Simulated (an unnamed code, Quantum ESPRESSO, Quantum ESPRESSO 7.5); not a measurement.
# Zr2NOS MXene, 1 layer against a metal electrode

How does the Fermi level of Zr2NOS MXene, 1 layer move as charge is added against a counter-electrode?

Program: Quantum ESPRESSO 7.5. Level of theory: plane-wave DFT, PBE, GBRV ultrasoft pseudopotentials (geometry by the unnamed code with PAW datasets; geometry under PBE). Results are calculated unless marked as measured.

### 1. The structure

The cell holds 5 atoms: 1 S, 2 Zr, 1 N and 1 O. Its edges and angles: a = 3.217 Å, b = 3.217 Å, c = 21.637 Å, α = 90.0°, β = 90.0°, γ = 120.0°. It derives from Zr2NOS. Vacuum lies along c.

As a file:

```
CELL_PARAMETERS angstrom
3.21750 0.00000 0.00000
-1.60875 2.78644 0.00000
0.00000 0.00000 21.63653
ATOMIC_POSITIONS crystal
S 0.33333 0.66667 0.36975
Zr 0.66667 0.33333 0.45547
N 0.00000 0.00000 0.51414
Zr 0.33333 0.66667 0.57282
O 0.66667 0.33333 0.63025
```

This run has no spin polarisation although its electron count is odd. A spin-polarised state was not tried and may lie lower.

### 2. Geometry from the unnamed code

A relaxation in the unnamed code fixes the structure of this slab for the runs on it.

Input file input.yaml:

```yaml
crystal:
  lattice:
    - [3.2175, 0.0, 0.0]
    - [-1.60875, 2.7864367367, 0.0]
    - [0.0, 0.0, 21.6365260458]
  atoms:
    - { symbol: S, position: [0.3333333333, 0.6666666667, 0.3697451237] }
    - { symbol: Zr, position: [0.6666666667, 0.3333333333, 0.4554652131] }
    - { symbol: "N", position: [0.0, 0.0, 0.5141409809] }
    - { symbol: Zr, position: [0.3333333333, 0.6666666667, 0.5728167488] }
    - { symbol: O, position: [0.6666666667, 0.3333333333, 0.6302548763] }
kpoints:
  mp_grid: { grid: [12, 12, 1] }
hamiltonian:
  xc: pbe
scf:
  occupations: { method: fermi_dirac, width: 0.05 }
  convergence: { dr2_threshold: 1.0e-08 }
efield:
  axis: 3
  dipole_correction: true
  ramp_position: 0.97
  ramp_width: 0.04
relax:
  f_tol: 0.01
  cell: { fix: [c, alpha, beta] }
output:
  write_potential: true
  write_density: true
  volumetric_format: npy
```

Started as:

```
> dft run input.yaml --threads 4 --pin off --max-ram 8192MiB --backend cpu --events-out ev --progress --plain --runs-dir out
```

Numbers of over 12 decimals in the logs are rounded to 6 here.

The log of the run:

```text
Warning: relax.cell: scf.convergence.dr2_threshold = 1e-8 eV is looser than the 5e-10 eV advised for a relaxation that steers and ends on the stress (1e-10 eV for each atom of the cell: 5). What an SCF threshold leaves in a stress goes as its square root, and in the free energy as the threshold itself, and one threshold admits the most on a small cell: [figures from the program's tests cut] Set scf.convergence.dr2_threshold to 5e-10 eV or tighter. The threshold is an SCF's pass mark: one that does not reach it within its budget of iterations ends unconverged, or closes short of it on a stop that the run arms, and scf.convergence.dr2_threshold's page says what that costs each kind of run
Engine: dft, aarch64-unknown-linux-gnu
Pseudopotentials: kind: paw
Pseudopotential: S, paw, valence charge 6, recommended cutoff 420 eV (normal), S.paw
Pseudopotential: Zr, paw, valence charge 12, recommended cutoff 420 eV (normal), Zr.paw
Pseudopotential: N, paw, valence charge 5, recommended cutoff 420 eV (normal), N.paw
Pseudopotential: O, paw, valence charge 6, recommended cutoff 420 eV (normal), O.paw
Functional definition: PBE
  parameter kappa = 0.804
  parameter beta = 0.066725
  exchange = pbe_x(kappa = kappa, mu = beta*pi^2/3)
  correlation = pbe_c(beta = beta)
Crystal: 5 atoms, lattice volume = 193.979 Å³
Basis set: ecut = 420 eV, 3841 PW (Γ), exchange–correlation on 48×48×300 points (8 copies of the dense FFT grid, shifted against one another)
Bands: 26, of which v1, the nominal top of the filled ones, is band 21 counted from 1 (20 counted from 0)
Symmetry: 6 space group operations
Space group: P3m1 (ITA 156), of the structure as read, at distance tolerance 5.8e-5 Å
k-points: 19 of 144 (time reversal used)
Non-local potential: S, projectors of the file, l = 0: 2, l = 1: 2, l = 2: 2
Non-local potential: Zr, projectors of the file, l = 0: 3, l = 1: 2, l = 2: 2, l = 3: 2
Non-local potential: N, projectors of the file, l = 0: 2, l = 1: 2, l = 2: 1
Non-local potential: O, projectors of the file, l = 0: 2, l = 1: 2, l = 2: 1
PAW form: soft (Blöchl's): semilocal exchange-correlation on the pseudo side does not see the compensation charge
PAW one-centre angular grid: S, 110 points (default); XC on 64 Gauss nodes
PAW one-centre angular grid: Zr, 590 points (default); XC on 64 Gauss nodes
PAW one-centre angular grid: N, 110 points (default); XC on 64 Gauss nodes
PAW one-centre angular grid: O, 110 points (default); XC on 64 Gauss nodes
Initial density: superposition of atomic densities (neutral atoms: chi_scale 0, normalization atom), corrected by the library's trained network
Initial wavefunctions: pseudopotential atomic-orbital guess
Functional: x = pbe(κ = 0.804, μ = 0.219515), c = pbe(β = 0.066725)
SCF iter   1: F=—  HF=-10227.886742 eV  |F-HF|=—  |Δ(HF+E_count)|=         —  Δρ=3.78e-3  dr2=2.06e-1  ethr=1.77e-3  p=-0.025 e·Å  D=-2.35e-2 V/Å  ΔV_dip=0.51 eV  dr2_dipole=7.62e-2  V_vac-E_F(+/−)=6.88/6.37 eV  ⟨swp⟩=8.4  Hψ=2697  notcnv=0
efield: sawtooth ramp at fractional position 0.9700 (set: `efield.ramp_position`, or a place that a band, a saddle search or an elastic batch's reference lends), width 0.0400; the density the first Hamiltonian is built on has a dipole p = -0.025 e·Å; the dipole correction subtracts the counter field D = -2.35e-2 V/Å, which shifts the + side's vacuum level by +0.51 eV against the − side's; the planar-averaged density in the ramp window peaks in size at 3.1e-5 e/Å³
preconditioner: auto → LDOS  [metal: Δε(μ)=0.096 eV  Ē_g=8.892 eV  σ=0.050 eV  W_gap=0.42  n_scr=14 (ndim 8)  ℏωp=13.3 eV  f_vac=0.604  D(μ)=2.38/eV (n_scr^D=10)  β→1.0]
SCF iter   2: F=—  HF=-10227.874548 eV  |F-HF|=—  |Δ(HF+E_count)|=   1.22e-2  Δρ=1.85e-3  dr2=2.99e-2  ethr=5.01e-4  p=-0.045 e·Å  D=-4.22e-2 V/Å  ΔV_dip=0.91 eV  dr2_dipole=7.48e-3  V_vac-E_F(+/−)=7.01/6.09 eV  ⟨swp⟩=2.0  Hψ=726  notcnv=0  defer=4
SCF iter   3: F=—  HF=-10227.873728 eV  |F-HF|=—  |Δ(HF+E_count)|=   8.20e-4  Δρ=1.65e-3  dr2=7.52e-3  ethr=7.28e-5  p=-0.049 e·Å  D=-4.55e-2 V/Å  ΔV_dip=0.99 eV  dr2_dipole=1.20e-3  V_vac-E_F(+/−)=7.08/6.09 eV  ⟨swp⟩=2.0  Hψ=789  notcnv=0  defer=11
SCF iter   4: F=—  HF=-10227.872566 eV  |F-HF|=—  |Δ(HF+E_count)|=   1.16e-3  Δρ=2.83e-4  dr2=2.65e-4  ethr=1.83e-5  p=-0.052 e·Å  D=-4.86e-2 V/Å  ΔV_dip=1.05 eV  dr2_dipole=4.16e-6  V_vac-E_F(+/−)=7.09/6.04 eV  ⟨swp⟩=2.0  Hψ=713  notcnv=0  defer=11
SCF iter   5: F=—  HF=-10227.872529 eV  |F-HF|=—  |Δ(HF+E_count)|=   3.78e-5  Δρ=7.12e-5  dr2=1.52e-5  ethr=6.46e-7  p=-0.052 e·Å  D=-4.83e-2 V/Å  ΔV_dip=1.05 eV  dr2_dipole=2.72e-6  V_vac-E_F(+/−)=7.09/6.05 eV  ⟨swp⟩=3.1  Hψ=847  notcnv=0  defer=11
SCF iter   6: F=—  HF=-10227.872514 eV  |F-HF|=—  |Δ(HF+E_count)|=   1.41e-5  Δρ=2.47e-5  dr2=1.61e-6  ethr=3.72e-8  p=-0.052 e·Å  D=-4.85e-2 V/Å  ΔV_dip=1.05 eV  dr2_dipole=6.33e-9  V_vac-E_F(+/−)=7.09/6.04 eV  ⟨swp⟩=2.0  Hψ=661  notcnv=0  defer=11
SCF iter   7: F=—  HF=-10227.872408 eV  |F-HF|=—  |Δ(HF+E_count)|=   1.06e-4  Δρ=6.09e-6  dr2=6.49e-8  ethr=3.94e-9  p=-0.052 e·Å  D=-4.85e-2 V/Å  ΔV_dip=1.05 eV  dr2_dipole=1.38e-9  V_vac-E_F(+/−)=7.09/6.05 eV  ⟨swp⟩=2.1  Hψ=735  notcnv=0  defer=11
SCF iter   8: F=-10227.872408 eV  HF=-10227.872408 eV  |F-HF|=4.20e-8  |Δ(HF+E_count)|=   7.44e-8  Δρ=1.59e-6  dr2=7.98e-9  ethr=2.44e-11  p=-0.052 e·Å  D=-4.85e-2 V/Å  ΔV_dip=1.05 eV  dr2_dipole=7.31e-11  V_vac-E_F(+/−)=7.09/6.05 eV  ⟨swp⟩=11.3  Hψ=3956  notcnv=0
SCF 1 converged in 8 iterations: F = -10227.872408 eV  dr2 = 7.98e-9
  greatest PAW one-centre occupation: 0.996 electrons in one spin orbital (limit 2), on the Zr atom at site 1 (counted from 0), in its partial waves of l = 0
relax step   1: F+E_penalty+E_count = -10227.87240811 eV  Δ(F+E_penalty+E_count) = +0.000e0 eV  max|allowed force component| = 4.410e0 eV/Å  Δτ_max = 0.0000 Å  P = +1.022 GPa  Ω = 193.979 Å³  fix = [c, alpha, beta]  reactions: c -3.182 GPa  (8 SCF iters, accepted)
Crystal: 5 atoms, lattice volume = 202.929 Å³
Basis set: ecut = 420 eV, 4033 PW (Γ), exchange–correlation on 48×48×300 points (8 copies of the dense FFT grid, shifted against one another)
Initial density: handed on by an earlier stage of this run
Initial wavefunctions: those handed on with the density
SCF iter   1: F=—  HF=-10229.010544 eV  |F-HF|=—  |Δ(HF+E_count)|=         —  Δρ=1.42e-2  dr2=1.61e0  ethr=3.10e-3  p=-0.054 e·Å  D=-4.85e-2 V/Å  ΔV_dip=1.05 eV  dr2_dipole=5.17e-1  V_vac-E_F(+/−)=6.27/5.22 eV  ⟨swp⟩=10.1  Hψ=2968  notcnv=0
[...]
relax step   6: F+E_penalty+E_count = -10228.81185785 eV  Δ(F+E_penalty+E_count) = -4.400e-4 eV  max|allowed force component| = 3.301e-2 eV/Å  Δτ_max = 0.0080 Å  P = -0.037 GPa  Ω = 208.458 Å³  energy of the carried Pulay correction = -9.580e-3 eV  fix = [c, alpha, beta]  reactions: c -0.083 GPa  (7 SCF iters, accepted)
[...]
relax step   7: F+E_penalty+E_count = -10228.81195023 eV  Δ(F+E_penalty+E_count) = -9.238e-5 eV  max|allowed force component| = 3.155e-3 eV/Å  Δτ_max = 0.0023 Å  P = -0.030 GPa  Ω = 208.447 Å³  energy of the carried Pulay correction = -9.572e-3 eV  fix = [c, alpha, beta]  reactions: c -0.071 GPa  (6 SCF iters, accepted)
[...]
relax step   8: F+E_penalty+E_count = -10228.82715948 eV  Δ(F+E_penalty+E_count) = -1.521e-2 eV  max|allowed force component| = 2.721e-3 eV/Å  Δτ_max = 0.0000 Å  P = +0.079 GPa  Ω = 208.447 Å³  fix = [c, alpha, beta]  reactions: c -0.008 GPa  stress off target by 1.23e-1 GPa on what of the cell is left free  SCF on the basis re-selected at this cell (its energy is not comparable with the rows above)  (5 SCF iters)
[...]
relax step   9: F+E_penalty+E_count = -10228.82706549 eV  Δ(F+E_penalty+E_count) = +9.399e-5 eV  max|allowed force component| = 4.401e-3 eV/Å  Δτ_max = 0.0022 Å  P = -0.002 GPa  Ω = 208.847 Å³  energy of the carried Pulay correction = -2.555e-4 eV  fix = [c, alpha, beta]  reactions: c -0.008 GPa  (5 SCF iters, accepted)
iter 1 solved again at ethr=3.51e-7 eV; its pass at ethr=3.10e-3 eV (dr2=1.44e-4 eV) is discarded
SCF iter   1: F=—  HF=-10228.827423 eV  |F-HF|=—  |Δ(HF+E_count)|=         —  Δρ=1.11e-5  dr2=1.86e-8  ethr=3.51e-7  p=0.062 e·Å  D=5.40e-2 V/Å  ΔV_dip=-1.17 eV  dr2_dipole=1.85e-10  V_vac-E_F(+/−)=4.49/5.66 eV  ⟨swp⟩=4.3  Hψ=4285  notcnv=0
efield: sawtooth ramp at fractional position 0.9700 (set: `efield.ramp_position`, or a place that a band, a saddle search or an elastic batch's reference lends), width 0.0400; the density the first Hamiltonian is built on has a dipole p = 0.062 e·Å; the dipole correction subtracts the counter field D = 5.40e-2 V/Å, which shifts the + side's vacuum level by -1.17 eV against the − side's; the planar-averaged density in the ramp window peaks in size at 2.2e-6 e/Å³
eigensolver tolerance schedule: the retry pair's looser diagonalisation over-reported the residual by 7721.95 of it (diagonalisation noise at 6.99 of the residual, at the tolerance the schedule requests for it); recorded, not acted on — ethr = c·dr2/N_el stays at c = 1.0e-1
preconditioner: auto → LDOS  [metal: Δε(μ)=0.032 eV  Ē_g=8.984 eV  σ=0.050 eV  W_gap=0.15  n_scr=14 (ndim 8)  ℏωp=12.8 eV  f_vac=0.621  D(μ)=2.36/eV (n_scr^D=8)  β→1.0]
SCF iter   2: F=—  HF=-10228.827338 eV  |F-HF|=—  |Δ(HF+E_count)|=   8.52e-5  Δρ=3.09e-6  dr2=1.82e-8  ethr=4.55e-11  p=0.062 e·Å  D=5.40e-2 V/Å  ΔV_dip=-1.17 eV  dr2_dipole=1.17e-10  V_vac-E_F(+/−)=4.49/5.66 eV  ⟨swp⟩=4.1  Hψ=1491  notcnv=0
SCF iter   3: F=-10228.827338 eV  HF=-10228.827337 eV  |F-HF|=7.73e-7  |Δ(HF+E_count)|=   7.73e-7  Δρ=7.00e-7  dr2=1.23e-9  ethr=2.44e-11  p=0.062 e·Å  D=5.40e-2 V/Å  ΔV_dip=-1.17 eV  dr2_dipole=3.60e-10  V_vac-E_F(+/−)=4.49/5.66 eV  ⟨swp⟩=10.9  Hψ=3935  notcnv=0
SCF 10 converged in 3 iterations: F = -10228.827338 eV  dr2 = 1.23e-9
relax step  10: F+E_penalty+E_count = -10228.82733785 eV  Δ(F+E_penalty+E_count) = -2.724e-4 eV  max|allowed force component| = 4.354e-3 eV/Å  Δτ_max = 0.0000 Å  P = -0.001 GPa  Ω = 208.847 Å³  fix = [c, alpha, beta]  reactions: c -0.008 GPa  stress off target by 2.12e-3 GPa on what of the cell is left free  SCF on the basis re-selected at this cell (its energy is not comparable with the rows above)  (3 SCF iters)
basis re-selected at this cell: Δ(F+E_penalty+E_count) = -2.724e-4 eV, ΔP = +0.001 GPa vs the last step (what re-selecting the basis moved, of the pressure what is left beyond the Pulay correction that the steps carried, after the strain that the cell walked since its last selection, with what the two solves' SCF thresholds leave and, on support functions, any second-order correction that the steps lacked; it is no m [...]
WARN: The output density's exchange-correlation potential varies sharply where the density is thin. Do not read a vacuum level from v_tot or v_xc, or from such a field of the output density. On a cell that repeats whose density bears no net charge and no dipole along the vacuum's axis use v_es (v_loc + v_h of the components); under efield.dipole_correction with no amplitude use v_es + v_field, which holds any externa [...]
SCF converged after 3 iterations
Free energy (F): -10228.827338 eV
Harris-Foulkes:  -10228.827337 eV  (|F-HF|=7.73e-7)
Internal energy: -10228.809884 eV  (E = F + TS)
E sigma→0 (E₀):  -10228.818611 eV
Entropy (-TS):   -0.017454 eV (-3.491 meV/atom)
Fermi energy:    1.173782 eV
Dipole field:    D = 0.054022 V/Å  (p = 0.062350 e·Å, saw-weighted, corrected)
Work function:   Φ+ = 4.4910 eV   Φ− = 5.6599 eV
Levels:          The Fermi level and band energies are counted from a zero that moves with the ramp; work functions are not
--- Per-component energies (eV) ---
  E_band       = -651.750961
  E_kinetic    = 1081.571324
  E_local      = -30478.471997  (includes V_loc(G=0)·N_el)
  E_nonlocal   = 276.720491
  E_hartree    = 14665.596945
  E_xc         = -557.665139
  E_vxc        = -644.204765  (∫ρ·V_xc dr)
  E_paw        = -6791.507885  (= ΣΔE_a)
  E_vpaw       = -217.607003  (= ΣTr[D̂ρ^β])
  E_aug_tail   = 0.002576  (compensation charges beyond the density's cutoff)
  E_efield     = 0.001684  (sawtooth field / dipole correction)
  E_vefield    = -0.956313  (∫n·V_field dr)
  E_ewald      = 11574.942117
  E_smearing   = -0.017454  (= −TS)
  E_closure    = 0.000000  (closes the sum)
  Σ components = -10228.827338   (vs F -10228.827338, Δ=0.00e0)
--- Forces (eV/Å), atoms counted from 1 ---
  atom   1  S      0.00000000     0.00000000    -0.00029631
  atom   2  Zr    -0.00000000     0.00000000     0.00435008
  atom   3  N      0.00000000    -0.00000000    -0.00043944
  atom   4  Zr     0.00000000    -0.00000000    -0.00332699
  atom   5  O      0.00000000    -0.00000000    -0.00030674
  max |Σ_I F_I| component: 1.94e-5 eV/Å
--- Stress (GPa, compression-positive) ---
        0.002119       0.000000       0.000000
        0.000000       0.002119      -0.000000
        0.000000      -0.000000      -0.008278
  P = ⅓ Tr σ = -0.0013 GPa (-0.013 kbar)
--- Band table (eV; the first three rows and the last of 19) ---
  k-point 0: bands = [... 17 lower, -1.3957, 0.1275, 0.1275, 1.6441, 1.6441, 1.8056, 3.2461, 3.2856, ... 1 higher]
  k-point 1: bands = [... 17 lower, -1.4000, -0.2007, -0.0299, 1.5077, 1.9006, 2.0368, 3.0689, 3.3395, ... 1 higher]
  k-point 2: bands = [... 17 lower, -1.8743, -0.6141, -0.2642, 1.1413, 2.3629, 2.4156, 3.1176, 3.6136, ... 1 higher]
  k-point 18: bands = [... 17 lower, -2.9350, -1.8834, -1.6046, 2.2154, 2.3793, 3.1586, 3.8262, 4.1617, ... 1 higher]
--- Relaxed structure (8 steps of the walk, 7 accepted, 2 SCFs on fresh bases) ---
  F+E_penalty+E_count = -10228.82733785 eV   max|allowed force component| = 4.354e-3 eV/Å   (the final SCF, on the basis selected at the relaxed cell)
  cell:  # Å, volume = 208.8472 Å³
    - [3.338530, 8.958019019834762e-18, 0]
    - [-1.669265, 2.891252, 0]
    - [0, 0, 21.6365260458]
  atoms:
    - { symbol: S, position: [0.333333, 0.666667, 0.378566] }
    - { symbol: Zr, position: [0.666667, 0.333333, 0.452750] }
    - { symbol: N, position: [-9.274284276085444e-19, 0, 0.516004] }
    - { symbol: Zr, position: [0.333333, 0.666667, 0.576002] }
    - { symbol: O, position: [0.666667, 0.333333, 0.619101] }
```

It took 26 s on 4 threads of Arm Neoverse V2, shared host; peak memory 0.53 GiB; 96 s of CPU time.

Relaxation path:

```tsv
step	energy less that of the first step (eV)	largest force component (eV/Å)	pressure (GPa)	volume (Å³)
1	0.0000	4.4099	1.02	193.98
2	-0.8473	1.6131	0.96	202.93
3	-0.7498	1.2239	-0.05	217.42
4	-0.9362	0.2351	-0.13	208.82
5	-0.9390	0.0696	0.00	208.69
6	-0.9394	0.0330	-0.04	208.46
7	-0.9395	0.0032	-0.03	208.45
8*	-0.9548	0.0027	0.08	208.45
9	-0.9547	0.0044	0.00	208.85
10*	-0.9549	0.0044	0.00	208.85
```

Relaxation steps marked * repeat the geometry before them on a plane-wave basis chosen anew for their cell, so energy and pressure can jump there. Relaxation step 3 was tried and not accepted.

```tsv
cell as run	before	after	change
a (Å)	3.217	3.339	+3.8 %
b (Å)	3.217	3.339	+3.8 %
```

The atoms that moved most (Å, along periodic axes as changes of fractional coordinates times the final cell, across vacuum about the mean position):

```tsv
atom	dx	dy	dz	length
O5	0.000	0.000	-0.241	0.241
S1	0.000	0.000	0.191	0.191
Zr4	0.000	0.000	0.069	0.069
Zr2	0.000	0.000	-0.059	0.059
N3	0.000	0.000	0.040	0.040
```

The relaxed structure:

```xyz
5
Lattice="3.3385 0.0000 0.0000 -1.6693 2.8913 0.0000 0.0000 0.0000 21.6365" Properties=species:S:1:pos:R:3
S     0.0000    1.9275    8.1909
Zr    1.6693    0.9638    9.7959
N     0.0000    0.0000   11.1645
Zr    0.0000    1.9275   12.4627
O     1.6693    0.9638   13.3952
```

This step gave:

* free energy: -10228.8273 eV
* energy at zero smearing: -10228.8186 eV
* smearing term TS: 0.01745 eV
* Fermi energy: 1.174 eV
* symmetry operations: 6
* work function of the upper face: 4.491 eV
* work function of the lower face: 5.660 eV
* dipole along the normal: 0.06235 e·Å

[end of part 1 of 4]

[Logs are printed without paths, hosts, clocks, repeated set-up lines and the standing remarks that a program may print on its own settings, such as how far it seeks lower states.]

[Hosts, paths, dates, database ids (printed as entryN), source tags and the programs' standing remarks are cut or masked in the printed files.]

[Maps of the electrostatic potential energy from the unnamed code leave out the sawtooth potential of an applied field or a dipole correction, so their vacuum need not be flat; planar profiles and work functions include it.]
